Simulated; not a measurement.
Entries from a set of simulations; values are calculated unless marked as measured.

### Simulated STM of Fe monolayer on Hf(0001), started ferromagnetic

The cell holds 10 atoms: 8 Hf and 2 Fe. Cell: a = 6.400 Å, b = 3.200 Å, c = 26.752 Å, α = 90.0°, β = 90.0°, γ = 60.0°. Vacuum lies along c.

```xyz
10
Lattice="6.4000 0.0000 0.0000 1.6000 2.7713 0.0000 0.0000 0.0000 26.7516" Properties=species:S:1:pos:R:3
Hf    0.0000    0.0000    8.5000
Hf    3.2000    0.0000    8.5000
Hf    3.2000    1.8475   11.0312
Hf    6.4000    1.8475   11.0312
Hf    0.0000    0.0000   13.6002
Hf    3.2000    0.0000   13.6002
Hf    3.2000    1.8475   16.1720
Hf    6.4000    1.8475   16.1720
Fe    0.0000    0.0000   18.0488
Fe    3.2000    0.0000   18.0488
```

```yaml
method: plane-wave DFT, PBE, built-in PAW; Tersoff-Hamann images (and 1 further level or step)
program: unnamed code
settings_of_one_run: cutoff 420 eV, 12×24×1 k-mesh, Fermi-Dirac occupations, smearing width 0.05 eV, collinear spin, surface Fe monolayer on Hf(0001), started ferromagnetic, biases (-0.05, -0.4, -1.2, 0.05, 0.4, 1.2) V, heights (3, 4.5) Å, starting moments 0 0 0 0 0 0 0 0 3 3 μB
cost: 4 runs, 21 min in all on 4 threads of Intel Xeon 6975P-C (Granite Rapids), shared host (the runs of this entry)
notes: The run is spin-polarised, with a total moment of 4.86 μB a cell (absolute 6.56). The program’s warnings: moment headroom below auto, published levels not confirmed and slots ram shed. Windows of 0.1 eV or less hold few states of the mesh, so their images are sensitive to sampling. The in-plane cell was held at the value typed in, not relaxed. Spin-orbit coupling is left out, which matters for the bands of elements this heavy.
work_function: 3.84 eV
filled_states_sample_bias_minus_0p05_v_setpoint_the_mean_density_at_3_a: corrugation 0.033 Å, highest over Hf
filled_states_sample_bias_minus_0p05_v_setpoint_the_mean_density_at_4p5_a: corrugation 0.015 Å, highest over Hf
filled_states_sample_bias_minus_0p4_v_setpoint_the_mean_density_at_3_a: corrugation 0.047 Å, highest 1.9 Å off the nearest upper atom (Fe)
filled_states_sample_bias_minus_0p4_v_setpoint_the_mean_density_at_4p5_a: corrugation 0.024 Å, highest 1.9 Å off the nearest upper atom (Fe)
filled_states_sample_bias_minus_1p2_v_setpoint_the_mean_density_at_3_a: corrugation 0.044 Å, highest 1.9 Å off the nearest upper atom (Fe)
filled_states_sample_bias_minus_1p2_v_setpoint_the_mean_density_at_4p5_a: corrugation 0.022 Å, highest 1.9 Å off the nearest upper atom (Fe)
empty_states_sample_bias_plus_0p05_v_setpoint_the_mean_density_at_3_a: corrugation 0.38 Å, highest over Hf
empty_states_sample_bias_plus_0p05_v_setpoint_the_mean_density_at_4p5_a: corrugation 0.13 Å, highest over Hf
empty_states_sample_bias_plus_0p4_v_setpoint_the_mean_density_at_3_a: corrugation 0.17 Å, highest over Hf
empty_states_sample_bias_plus_0p4_v_setpoint_the_mean_density_at_4p5_a: corrugation 0.051 Å, highest over Hf
empty_states_sample_bias_plus_1p2_v_setpoint_the_mean_density_at_3_a: corrugation 0.057 Å, highest over Fe
empty_states_sample_bias_plus_1p2_v_setpoint_the_mean_density_at_4p5_a: corrugation 0.0048 Å, too flat to name a site
```

The bright spots lie over Hf or, by bias and height, over a site between the upper atoms in the filled states and over Hf or, by bias and height, over Fe in the empty states, with corrugations from 0.0048 to 0.38 Å. Between 3 and 5 Å the density falls as exp(−2κz) with κ from 0.90 to 1.16 Å⁻¹, so the current drops by a factor of 6.1 to 10 per ångström.

[Logs are printed without paths, hosts, clocks, repeated set-up lines and the standing remarks that a program may print on its own settings, such as how far it seeks lower states.]

[Hosts, paths, dates, database ids (printed as entryN), source tags and the programs' standing remarks are cut or masked in the printed files.]
